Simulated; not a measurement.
```
BiSb (model cell, started as zinc blende): the cell at rest
1.0
     0.00000    3.57122    3.57122
     3.57122    0.00000    3.57122
     3.57122    3.57122    0.00000
Bi Sb
1 1
Direct
  0.00000 0.00000 0.00000
  0.25000 0.25000 0.25000
# method: DFT PBE, scalar-relativistic, plane waves, PAW
# program: unnamed code
# settings of one run: cutoff 420 eV, 10×10×10 k-mesh, Methfessel-Paxton occupations, smearing width 0.15 eV
# cost: 3 runs, 13 s in all on 4 threads of Arm Neoverse V2, shared host (the runs of this entry)
# notes: The structure was built from a prototype and need not be the compound’s stable phase. Spin-orbit coupling is left out, which can matter for the heavy elements here. The starting cell was built on a prototype and not taken from a measurement, so the phase need not exist.
# space group after relaxation (within 0.01 Å): F-43m
# lattice constant a: 7.142 Å
# lattice constant b: 7.142 Å
# lattice constant c: 7.142 Å
# volume per atom: 45.5 Å³
```

[Logs are printed without paths, hosts, clocks, repeated set-up lines and the standing remarks that a program may print on its own settings, such as how far it seeks lower states.]

[Hosts, paths, dates, database ids (printed as entryN), source tags and the programs' standing remarks are cut or masked in the printed files.]
